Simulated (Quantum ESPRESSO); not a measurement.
## LiF (Griceite, Fm-3m): the F K absorption edge

Aim: the near-edge shape at the F K edge of LiF (Griceite, Fm-3m), and what the core hole does to it.

Calculated with Quantum ESPRESSO 7.5; X-ray absorption near-edge structure, plane-wave PAW PBE, one-electron final states by a Lanczos continued fraction.

### 1. Starting point

Symmetry: Fm-3m, No. 225, cubic system. The conventional cell has a = 4.028 Å, b = 4.028 Å, c = 4.028 Å, α = 90.00°, β = 90.00°, γ = 90.00°. Nearest to F lie 6 Li at 2.01 Å. Li has 6 F at 2.01 Å nearest. Farther neighbours and most contacts between anions are not listed.

### 2. The field without a hole

The ground state comes first: it tells whether the system has a gap, which decides how the excited electron is treated.

scf.in

```
&control
   calculation='scf', prefix='x', pseudo_dir='../pp', outdir='tmp', tprnfor=.true.
/
&system
   ibrav=0, nat=2, ntyp=2, nbnd=9
   ecutwfc=57, ecutrho=360
   occupations='smearing', smearing='mv', degauss=0.015
/
&electrons
   conv_thr=2.0e-08, electron_maxstep=120
   mixing_beta=0.5
/
ATOMIC_SPECIES
Fa 1.0 F.pbe-n-kjpaw.UPF
Li 1.0 Li.pbe-sl-kjpaw.UPF
CELL_PARAMETERS angstrom
  0.00000000 2.01400000 2.01400000
  2.01400000 0.00000000 2.01400000
  2.01400000 2.01400000 0.00000000
ATOMIC_POSITIONS crystal
Fa   0.50000000 0.50000000 0.50000000
Li   0.00000000 0.00000000 0.00000000
K_POINTS automatic
11 11 11 0 0 0
```

F.pbe-n-kjpaw.ld1.in

```
&input
   title='F', zed=9., rel=1, iswitch=3, dft='PBE',
   config='[He] 2s2 2p5'
/
&inputp
   file_pseudopw='F.pbe-n-kjpaw.UPF', author='',
   lpaw=.true.,
   pseudotype=3,
   lloc=-1,
   rcloc=0.9,
   which_augfun='PSQ',
   rmatch_augfun_nc=.true.,
   nlcc=.true.,
   new_core_ps=.true.,
   rcore=0.7,
   tm=.true.,
   lgipaw_reconstruction=.true., use_paw_as_gipaw=.true.
/
4
2S  1  0  2.00  0.00  1.00  1.30  0.0
2S  1  0  0.00  0.40  1.00  1.30  0.0
2P  2  1  5.00  0.00  0.90  1.40  0.0
2P  2  1  0.00  0.15  0.90  1.40  0.0
```

Li.pbe-sl-kjpaw.ld1.in

```
&input
   title='Li', zed=3., rel=1, iswitch=3, dft='PBE',
   config='[He] 2s1 2p0'
/
&inputp
   file_pseudopw='Li.pbe-sl-kjpaw.UPF', author='',
   lpaw=.true.,
   pseudotype=3,
   lloc=-1,
   rcloc=1.0,
   which_augfun='PSQ',
   rmatch_augfun_nc=.true.,
   tm=.true.,
   lgipaw_reconstruction=.true., use_paw_as_gipaw=.true.
/
4
1S  1  0  2.00  0.00  0.80  1.55  0.0
2S  2  0  1.00  0.00  0.80  1.55  0.0
2P  2  1  0.00  0.00  0.85  2.00  0.0
2P  2  1  0.00  1.00  0.85  2.00  0.0
```

Started as:

```
$ OMP_NUM_THREADS=1 mpirun --oversubscribe --bind-to none -np 8 pw.x -nk 8 -in scf.in > scf.out
```

The log of the run:

```text
     [... banner and references ...]
using ibrav=0 with symmetry is DISCOURAGED, use correct ibrav instead

     G-vector sticks info
     --------------------

     Using Slab Decomposition

     bravais-lattice index     =            0
     lattice parameter (alat)  =       5.3824  a.u.
     unit-cell volume          =     110.2567 (a.u.)^3
     number of atoms/cell      =            2
     number of atomic types    =            2
     number of electrons       =        10.00
     number of Kohn-Sham states=            9
     kinetic-energy cutoff     =      57.0000  Ry
     charge density cutoff     =     360.0000  Ry
     scf convergence threshold =      2.0E-08
     mixing beta               =       0.5000
     number of iterations used =            8  plain     mixing
     Exchange-correlation= SLA  PW   PBX  PBC
                           (   1   4   3   4   0   0   0)

     celldm(1)=   5.382367  celldm(2)=   0.000000  celldm(3)=   0.000000
     celldm(4)=   0.000000  celldm(5)=   0.000000  celldm(6)=   0.000000

     crystal axes: (cart. coord. in units of alat)
               a(1) = (   0.000000   0.707107   0.707107 )
               a(2) = (   0.707107   0.000000   0.707107 )
               a(3) = (   0.707107   0.707107   0.000000 )

     reciprocal axes: (cart. coord. in units 2 pi/alat)
               b(1) = ( -0.707107  0.707107  0.707107 )
               b(2) = (  0.707107 -0.707107  0.707107 )
               b(3) = (  0.707107  0.707107 -0.707107 )

     ../pp/F.pbe-n-kjpaw.UPF
     Pseudo is Projector augmented-wave + core cor, Zval =  7.0
     Shape of augmentation charge: PSQ
     Using radial grid of 1105 points,  4 beta functions with:
                l(1) =   0
                l(2) =   0
                l(3) =   1
                l(4) =   1
     Q(r) pseudized with 0 coefficients

     PseudoPot. #2 for Li:     Pseudo is Projector augmented-wave, Zval =  3.0

     atomic species   valence    mass     pseudopotential
     Fa                7.00     1.00000     F ( 1.00)
     Li                3.00     1.00000     Li( 1.00)

     48 Sym. Ops., with inversion, found

   Cartesian axes

     site n.     atom                  positions (alat units)
         1        Fa     tau(   1) = (   0.7071068   0.7071068   0.7071068  )
         2        Li     tau(   2) = (   0.0000000   0.0000000   0.0000000  )

     number of k points=    56  Marzari-Vanderbilt smearing, width (Ry)=  0.0150
                       cart. coord. in units 2pi/alat
        k(    1) = (   0.0000000   0.0000000   0.0000000), wk =   0.0015026
        k(    2) = (   0.0642824   0.0642824  -0.0642824), wk =   0.0120210
        k(    3) = (   0.1285649   0.1285649  -0.1285649), wk =   0.0120210
        k(    4) = (   0.1928473   0.1928473  -0.1928473), wk =   0.0120210
        k(    5) = (   0.2571297   0.2571297  -0.2571297), wk =   0.0120210
[...]
k(   54) = (  -0.1285649  -0.3856946   0.6428243), wk =   0.0721262
        k(   55) = (  -0.0642824  -0.4499770   0.7071068), wk =   0.0360631
        k(   56) = (   0.0000000  -0.3856946   0.6428243), wk =   0.0360631

     Dense  grid:    12675 G-vectors     FFT dimensions: (  36,  36,  36)

     Smooth grid:     6375 G-vectors     FFT dimensions: (  25,  25,  25)

     Initial potential from superposition of free atoms

     starting charge       9.9954, renormalised to      10.0000
     Starting wfcs are    9 randomized atomic wfcs
     Checking if some PAW data can be deallocated...

     per-process dynamical memory:    16.6 Mb

     Self-consistent Calculation

     iteration #  1     ecut=    57.00 Ry     beta= 0.50
     Davidson diagonalization with overlap
     ethr =  1.00E-02,  avg # of iterations =  3.4

     total energy              =     -74.64906612 Ry
     estimated scf accuracy    <       0.12348659 Ry

     iteration #  2     ecut=    57.00 Ry     beta= 0.50
[...]
Davidson diagonalization with overlap
     ethr =  1.27E-05,  avg # of iterations =  2.2

     total energy              =     -74.68598947 Ry
     estimated scf accuracy    <       0.00000680 Ry

     iteration #  5     ecut=    57.00 Ry     beta= 0.50
     Davidson diagonalization with overlap
     ethr =  6.80E-08,  avg # of iterations =  4.2

     total energy              =     -74.68599735 Ry
     estimated scf accuracy    <       0.00000162 Ry

     iteration #  6     ecut=    57.00 Ry     beta= 0.50
     Davidson diagonalization with overlap
     ethr =  1.62E-08,  avg # of iterations =  2.0

     total energy              =     -74.68599759 Ry
     estimated scf accuracy    <       0.00000002 Ry

     iteration #  7     ecut=    57.00 Ry     beta= 0.50
     Davidson diagonalization with overlap
     ethr =  2.08E-10,  avg # of iterations =  3.3

     End of self-consistent calculation

          k = 0.0000 0.0000 0.0000 (   821 PWs)   bands (ev):

   -40.0488 -19.1279   0.8435   0.8435   0.8435   9.9172  24.7843  24.7844
    24.7847

          k = 0.0643 0.0643-0.0643 (   809 PWs)   bands (ev):

   -40.0442 -19.0955   0.6033   0.8245   0.8245  10.1627  22.4012  23.6895
    23.6896

          k = 0.1286 0.1286-0.1286 (   812 PWs)   bands (ev):

   -40.0317 -19.0078   0.0064   0.7742   0.7742  10.7392  20.0522  22.3248
    22.3248

          k = 0.1928 0.1928-0.1928 (   803 PWs)   bands (ev):

   -40.0154 -18.8887  -0.6985   0.7105   0.7105  11.3026  18.4856  21.1229
    21.1229

          k = 0.2571 0.2571-0.2571 (   808 PWs)   bands (ev):

   -40.0005 -18.7750  -1.2929   0.6536   0.6536  11.5839  17.7597  20.2543
    20.2543

          k = 0.3214 0.3214-0.3214 (   799 PWs)   bands (ev):

[...]
k =-0.2571-0.3857 0.3857 (   800 PWs)   bands (ev):

[...]
k =-0.1928-0.3214 0.3214 (   804 PWs)   bands (ev):

[...]
k =-0.1286-0.2571 0.2571 (   804 PWs)   bands (ev):

[...]
k =-0.0643-0.1928 0.1928 (   805 PWs)   bands (ev):

[...]
k =-0.0000-0.1286 0.1286 (   809 PWs)   bands (ev):

[...]
k = 0.0000-0.2571 0.2571 (   809 PWs)   bands (ev):

[...]
k = 0.6428-0.0000 0.0000 (   794 PWs)   bands (ev):

[...]
k = 0.2571 0.1286 0.0000 (   814 PWs)   bands (ev):

[...]
k = 0.3857 0.2571-0.1286 (   804 PWs)   bands (ev):

[...]
k = 0.3857 0.1286-0.0000 (   814 PWs)   bands (ev):

[...]
k = 0.4500 0.1928-0.0643 (   801 PWs)   bands (ev):

[...]
k = 0.0000-0.2571 0.3857 (   800 PWs)   bands (ev):

[...]
k = 0.5143 0.1286 0.0000 (   800 PWs)   bands (ev):

[...]
k = 0.0000-0.3857 0.5143 (   802 PWs)   bands (ev):

[...]
k =-0.1928-0.4500 0.7071 (   793 PWs)   bands (ev):

[...]
k =-0.1286-0.3857 0.6428 (   794 PWs)   bands (ev):

   -39.9777 -18.5072  -1.3415  -0.8967   0.1784  14.6901  16.1509  19.1997
    20.1076

          k =-0.0643-0.4500 0.7071 (   796 PWs)   bands (ev):

   -39.9754 -18.4662  -1.5960  -0.7776   0.0401  15.4701  16.2282  18.5035
    20.2565

          k = 0.0000-0.3857 0.6428 (   787 PWs)   bands (ev):

   -39.9748 -18.4658  -1.3394  -1.0849   0.0747  15.6700  15.8518  18.5778
    20.1097

     the Fermi energy is     5.2895 ev

!    total energy              =     -74.68599760 Ry
     total all-electron energy =      -215.098727 Ry
     estimated scf accuracy    <          8.7E-09 Ry
     smearing contrib. (-TS)   =       0.00000000 Ry
     internal energy E=F+TS    =     -74.68599760 Ry

     The total energy is F=E-TS. E is the sum of the following terms:
     one-electron contribution =     -27.07467081 Ry
     hartree contribution      =      17.81034402 Ry
     xc contribution           =     -13.38643553 Ry
     ewald contribution        =     -40.94827666 Ry
     one-center paw contrib.   =     -11.08695862 Ry

     convergence has been achieved in   7 iterations

     Forces acting on atoms (cartesian axes, Ry/au):

     atom    1 type  1   force =     0.00000000    0.00000000   -0.00000000
     atom    2 type  2   force =     0.00000000    0.00000000    0.00000000

     Total force =     0.000000     Total SCF correction =     0.000000

     XML data file, charge density, pseudopotentials, collected wavefunctions

=------------------------------------------------------------------------------=
   JOB DONE.
=------------------------------------------------------------------------------=
```

The job ended after 2.6 s (8 MPI ranks of Arm Neoverse N1, shared host; peak memory 0.05 GiB; 20 s of CPU time).

Absorbing atoms carry a label of their own (element plus a letter or digit), as the spectrum program needs them as separate species.

The mesh shows a gap of 9.07 eV, so the hole is first treated in a charged cell, without the excited electron.

### 3. Spectrum without a core hole, F atom 1

This cheap baseline ignores the attraction of the hole: it shows the absorber's empty states as they are in the ground state.

The absorber has 6 Li at 2.01 Å (octahedral, site symmetry m-3m).

xspectra.in

```
&input_xspectra
   calculation='xanes_dipole', edge='K'
   prefix='x', outdir='tmp', xiabs=1, xe0=5.3803
   xonly_plot=.false., x_save_file='xanes.sav'
   xniter=3000, xcheck_conv=20, xerror=0.005
   xcoordcrys=.false., xepsilon(1)=1, xepsilon(2)=0, xepsilon(3)=0
/
&plot
   xnepoint=413, xemin=-10, xemax=45, terminator=.true., cut_occ_states=.true.
   xgamma=0.4
/
&pseudos
   filecore='../F.wfc'
/
&cut_occ
   cut_desmooth=0.1, cut_stepl=0.05, cut_stepu=0.05, cut_ierror=1e-5
/
10 10 10 0 0 0
```

Started as:

```
$ OMP_NUM_THREADS=1 mpirun --oversubscribe --bind-to none -np 8 xspectra.x -nk 8 -in xspectra.in > xspectra.out
```

The log of the run:

```text
     [... banner and references ...]
Reading input_file

     calculation: xanes_dipole

     xepsilon  [cartesian coordinates]:   1.000000   0.000000   0.000000

     xonly_plot: FALSE
        => complete calculation: Lanczos + spectrum plot

     filecore (core-wavefunction file): ../F.wfc

     main plot parameters:
        cut_occ_states: TRUE
        gamma_mode:  constant
        -> using xgamma [eV]:  0.40
        xemin [eV]: -10.00
        xemax [eV]:  45.00
        xnepoint:  413
        xe0 [eV]:   5.380300 (energy zero read in input file)

[...]
Results of STEP 1 successfully written in x_save_file
     x_save_file name:
     ->  xanes.sav
     x_save_file version:  2

     ... End STEP 1 ...

     ... Begin STEP 2 ...

     The spectrum is calculated using the following parameters:
        xe0 [eV]:    5.3803
        the occupied states are elimintate from the spectrum
        xemin [eV]: -10.00
        xemax [eV]:  45.00
        xnepoint:  413
        constant broadening parameter [eV]:    0.400
        Core level energy [eV]:  -696.7
         (from electron binding energy of neutral atoms in X-ray data booklet)

     Cross-section successfully written in xanes.dat

     ... End STEP 2 ...

                                END JOB XSpectra
```

Wall time 12 s (8 MPI ranks); peak memory 0.1 GiB; 95 s of CPU time.

The F K spectrum, F atom 1, no core hole (energy from the lowest empty level; intensity scaled to a mean of 1 over the first 20 eV; the points at xe0, where the cut of filled states can leave a spike, are interpolated):

```tsv
E (eV)	intensity
-2.0	0.04
-1.5	0.05
-1.0	0.06
-0.5	0.08
0.0	0.12
0.5	0.19
1.0	0.32
1.5	0.51
2.0	0.71
2.5	0.90
3.0	1.12
3.5	1.10
4.0	1.44
4.5	1.37
5.0	1.61
5.5	2.03
6.0	2.59
6.5	3.06
7.0	2.90
7.5	2.30
8.0	1.40
8.5	1.04
9.0	1.14
9.5	1.39
10.0	2.23
10.5	2.56
11.0	1.92
11.5	1.11
12.0	0.77
12.5	0.55
13.0	0.46
13.5	0.36
14.0	0.31
14.5	0.34
15.0	0.25
15.5	0.20
16.0	0.22
16.5	0.22
17.0	0.18
17.5	0.20
18.0	0.18
18.5	0.19
19.0	0.23
19.5	0.25
20.0	0.27
20.5	0.37
21.0	0.52
21.5	0.55
22.0	0.54
22.5	0.45
23.0	0.38
23.5	0.47
24.0	0.49
24.5	0.46
25.0	0.58
25.5	0.86
26.0	1.32
26.5	1.46
27.0	1.42
27.5	1.57
28.0	1.86
28.5	1.76
29.0	1.02
29.5	0.67
30.0	0.49
30.5	0.34
31.0	0.29
31.5	0.28
32.0	0.31
```

Main maxima below 24 eV (height): 4.0 eV (1.45), 6.4 eV (3.07), 10.3 eV (2.63) and 21.2 eV (0.59). A K edge sees empty p states on the absorber.

### 4. Another broadening

The final state's lifetime shortens with energy, so measured features broaden above the edge; the saved Lanczos coefficients are redrawn with a width that grows.

xspectra_plot.in

```
&input_xspectra
   calculation='xanes_dipole', edge='K'
   prefix='x', outdir='tmp', xiabs=1, xe0=5.3803
   xonly_plot=.true., x_save_file='xanes.sav'
   xniter=3000, xcheck_conv=20, xerror=0.005
   xcoordcrys=.false., xepsilon(1)=1, xepsilon(2)=0, xepsilon(3)=0
/
&plot
   xnepoint=413, xemin=-10, xemax=45, terminator=.true., cut_occ_states=.true.
   gamma_mode='variable', gamma_energy(1)=4, gamma_energy(2)=25, gamma_value(1)=0.3, gamma_value(2)=2.5
/
&pseudos
   filecore='../F.wfc'
/
&cut_occ
   cut_desmooth=0.1, cut_stepl=0.05, cut_stepu=0.05, cut_ierror=1e-5
/
10 10 10 0 0 0
```

Started as:

```
$ OMP_NUM_THREADS=1 xspectra.x -in xspectra_plot.in > xspectra_plot.out
```

The log of the run:

```text
     [... banner and references ...]
Reading input_file
     -------------------------------------------------------------------------

     calculation: xanes_dipole

     xonly_plot: TRUE
        => only the spectrum plot

     main plot parameters:
        cut_occ_states: TRUE
        gamma_mode:  variable
        -> first, constant up to point ( 4.00, 0.30) [eV]
        -> then, linear up to point (25.00, 2.50) [eV]
        -> finally, constant up to xemax
        xemin [eV]: -10.00
        xemax [eV]:  45.00
        xnepoint:  413
[...]
xemin [eV]: -10.00
        xemax [eV]:  45.00
        xnepoint:  413
        energy-dependent broadening parameter:
         -> first, constant up to point ( 4.00, 0.30) [eV]
         -> then, linear up to point (25.00, 2.50) [eV]
         -> finally, constant up to xemax
        Core level energy [eV]:  -696.7
         (from electron binding energy of neutral atoms in X-ray data booklet)

     Cross-section successfully written in xanes.dat

     -------------------------------------------------------------------------
                                END JOB XSpectra
     -------------------------------------------------------------------------
[key lines of the parts left out:]
Fermi level [eV]:   0.8435
```

Elapsed: 11 s, on 1 MPI rank; peak memory 0.1 GiB.

With a Lorentzian half width 0.3 eV up to 4 eV, rising linearly to 2.5 eV at 25 eV (counted from xe0, 4.5 eV below the zero used here), the maxima are 6.6 eV (2.28) and 10.2 eV (1.56).

### 5. Supercell without a hole, the energy reference

The photon energy needs a difference of total energies, so the cell and mesh of the coming hole run are first run without a hole.

scf.in

```
&control
   calculation='scf', prefix='x', pseudo_dir='../pp', outdir='tmp', tprnfor=.true.
/
&system
   ibrav=0, nat=16, ntyp=2, nbnd=44
   ecutwfc=57, ecutrho=360
   occupations='fixed'
/
&electrons
   conv_thr=1.6e-07, electron_maxstep=120
   mixing_beta=0.5
/
ATOMIC_SPECIES
F 1.0 F.pbe-n-kjpaw.UPF
Li 1.0 Li.pbe-sl-kjpaw.UPF
CELL_PARAMETERS angstrom
  0.00000000 4.02800000 4.02800000
  4.02800000 0.00000000 4.02800000
  4.02800000 4.02800000 0.00000000
ATOMIC_POSITIONS crystal
F    0.25000000 0.25000000 0.25000000
F    0.25000000 0.25000000 0.75000000
F    0.25000000 0.75000000 0.25000000
F    0.75000000 0.25000000 0.25000000
F    0.25000000 0.75000000 0.75000000
F    0.75000000 0.25000000 0.75000000
F    0.75000000 0.75000000 0.25000000
F    0.75000000 0.75000000 0.75000000
Li   0.00000000 0.00000000 0.00000000
Li   0.00000000 0.00000000 0.50000000
Li   0.00000000 0.50000000 0.00000000
Li   0.50000000 0.00000000 0.00000000
Li   0.00000000 0.50000000 0.50000000
Li   0.50000000 0.00000000 0.50000000
Li   0.50000000 0.50000000 0.00000000
Li   0.50000000 0.50000000 0.50000000
K_POINTS automatic
4 4 4 0 0 0
```

Started as:

```
$ OMP_NUM_THREADS=1 mpirun --oversubscribe --bind-to none -np 8 pw.x -nk 8 -in scf.in > scf.out
```

The log of the run:

```text
     [... banner and references ...]
[banner, memory and clock lines left out]
Found identity + (  0.0000  0.0000 -0.5000) symmetry
     This is a supercell, fractional translations are disabled
     using ibrav=0 with symmetry is DISCOURAGED, use correct ibrav instead

     G-vector sticks info

     bravais-lattice index     =            0
     lattice parameter (alat)  =      10.7647  a.u.
     unit-cell volume          =     882.0536 (a.u.)^3
     number of atoms/cell      =           16
[...]
atom    2 type  1   force =    -0.00000000    0.00000000   -0.00000023
     atom    3 type  1   force =    -0.00000000   -0.00000023    0.00000000
[...]
atom   15 type  2   force =     0.00000000    0.00000000   -0.00000000
     atom   16 type  2   force =     0.00000000   -0.00000000   -0.00000000

     Total force =     0.000001     Total SCF correction =     0.000013
     SCF correction compared to forces is large: reduce conv_thr to get better values

     XML data file, charge density, pseudopotentials, collected wavefunctions
[key lines of the parts left out:]
!    total energy              =    -597.48798964 Ry
convergence has been achieved in   8 iterations
```

Run time: 26 s. Hardware: 8 MPI ranks; peak memory 0.16 GiB.

Reference energy: -23412.538 eV with the cores included.

[end of part 1 of 3]

[Banner, clock and machine lines of the logs are left out without a mark of their own.]

[Logs are printed without paths, hosts, clocks, repeated set-up lines and the standing remarks that a program may print on its own settings, such as how far it seeks lower states.]

[Hosts, paths, dates, database ids (printed as entryN), source tags and the programs' standing remarks are cut or masked in the printed files.]

[Lists of maxima count a maximum above −3 eV only where it reaches 4 % of the highest in the window and stands out from its surroundings by 2 % of it (1.5 % where it reaches 55 %); shoulders and weaker maxima are passed over, and of the rest the first, up to two pre-edge ones and the few strongest are named.]
